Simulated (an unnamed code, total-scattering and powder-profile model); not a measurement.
## MgZn₂C₂: G(r) from the structure

Space group P-3m1 (no. 164), a = 3.4581 Å, c = 5.5313 Å.

```csv
site,atom,x,y,z
2d,Zn,1/3,2/3,0.6551
1a,Mg,0,0,0
2d,C,1/3,2/3,0.2562
```

The structure is made up (other elements in a known structure type) and was relaxed with DFT (PBEsol) in that symmetry; it need not be stable.

G(r) = 4πr[ρ(r) − ρ₀] is calculated in real space: each pair gives a Gaussian of variance (Ui + Uj)(1 − δ₂/r² + Qbroad²r²) and weight bi bj/⟨b⟩², damped by exp(−(Qdamp r)²/2) and cut at Qmax. Settings: neutron weights, Uiso Zn 0.0051, Mg 0.0067, C 0.0081 Å², Qmax 25 Å⁻¹, Qdamp 0.017 Å⁻¹, Qbroad 0.02 Å⁻¹, δ₂ 2 Å², r up to 20.0 Å.

Predict G(r) up to 20 Å.

| maximum (Å) | G (Å⁻²) | heaviest pairs near it |
| --- | --- | --- |
| 2.07 | 3.9 | Zn–C 2.056 Å, 3 per Zn on average |
| 2.45 | 1.4 | Mg–C 2.448 Å, 6 per Mg on average |
| 3.44 | 5.8 | C–C 3.356 to 3.461 Å, 12 per C on average; Zn–Zn 3.458 Å, 6 per Zn on average; Mg–Mg 3.458 Å, 6 per Mg on average |
| 4.11 | 4.7 | Zn–C 4.023 to 4.102 Å, 9 per Zn on average; Mg–C 4.237 Å, 6 per Mg on average; Zn–Mg 4.137 Å, 3 per Zn on average |

Weights bi bj/⟨b⟩² an atom pair: Zn–Zn 0.89, Zn–Mg 0.85, Zn–C 1.05, Mg–Mg 0.80, Mg–C 0.99, C–C 1.22.

Further pairs under 3.3 Å, not among the heaviest above: Zn–C 2.206 Å, 1 per Zn; Zn–Zn 2.632 Å, 3 per Zn; Zn–Mg 2.762 Å, 3 per Zn.

Maxima of clear prominence from the shortest distance on, r in Å (G in Å⁻²): 2.07 (3.9), 2.45 (1.4), 3.44 (5.8), 4.11 (4.7), 4.80 (0.4), 5.48 (4.7), 5.97 (0.2), 6.47 (6.3), 7.29 (4.1), 8.12 (4.3), 8.84 (5.9), 9.43 (1.8), 10.67 (9.9), 11.21 (0.8), 11.72 (1.4), 12.15 (-0.2), 12.66 (4.9), 13.10 (1.2), 13.64 (2.6), 14.05 (0.2), 14.41 (4.8), 14.86 (1.5), 15.22 (0.2), 16.07 (6.3), 16.77 (4.5), 17.61 (2.8), 18.15 (1.1), 19.11 (6.6).

```text
 0.90  -0.98   1.00  -1.08   1.10  -1.23   1.20  -1.29
 1.30  -1.45   1.40  -1.54   1.50  -1.61   1.60  -1.81
 1.70  -1.78   1.80  -2.00   1.90  -0.99   2.00   2.53
 2.10   3.64   2.20   0.80   2.30  -0.23   2.40   1.10
 2.50   1.23   2.60   0.90   2.70   1.09   2.80   0.08
 2.90  -2.07   3.00  -3.21   3.10  -3.06   3.20  -2.02
 3.30   1.33   3.40   5.32   3.50   4.56   3.60  -0.31
 3.70  -3.36   3.80  -3.66   3.90  -2.17   4.00   1.82
 4.10   4.66   4.20   3.49   4.30   1.33   4.40  -0.09
 4.50  -1.38   4.60  -1.83   4.70  -0.63   4.80   0.45
 4.90  -1.06   5.00  -3.69   5.10  -4.47   5.20  -2.69
 5.30   0.79   5.40   3.82   5.50   4.67   5.60   2.79
 5.70  -0.75   5.80  -2.13   5.90  -0.50   6.00  -0.01
 6.10  -2.37   6.20  -3.57   6.30  -0.07   6.40   5.04
 6.50   6.04   6.60   2.38   6.70  -1.09   6.80  -1.29
 6.90  -1.43   7.00  -3.15   7.10  -2.16   7.20   2.04
 7.30   4.06   7.40   1.53   7.50  -1.75   7.60  -2.34
 7.70  -2.17   7.80  -3.32   7.90  -3.05   8.00   0.79
 8.10   4.19   8.20   2.83   8.30  -0.77   8.40  -2.61
 8.50  -3.12   8.60  -2.54   8.70   1.17   8.80   5.50
 8.90   4.73   9.00   1.54   9.10   0.78   9.20   0.10
 9.30  -0.04   9.40   1.62   9.50   0.81   9.60  -1.58
 9.70  -1.78   9.80  -1.69   9.90  -2.23  10.00  -2.30
10.10  -3.17  10.20  -4.37  10.30  -3.69  10.40  -1.91
10.50   1.54  10.60   7.61  10.70   9.62  10.80   4.47
10.90  -0.65  11.00  -1.86  11.10  -0.61  11.20   0.79
11.30  -0.52  11.40  -3.08  11.50  -3.19  11.60  -0.66
11.70   1.36  11.80   0.43
```
(pairs of r in Å and G in Å⁻²)

Run time: 11 s on 4 threads of Arm Neoverse V2, shared host (unnamed code, cell relaxation, PBEsol, MgZn2C2, 5 atoms, k-mesh 9×9×5, cutoff 420 eV).

[Logs are printed without paths, hosts, clocks, repeated set-up lines and the standing remarks that a program may print on its own settings, such as how far it seeks lower states.]

[A formula made up here can match a known compound.]
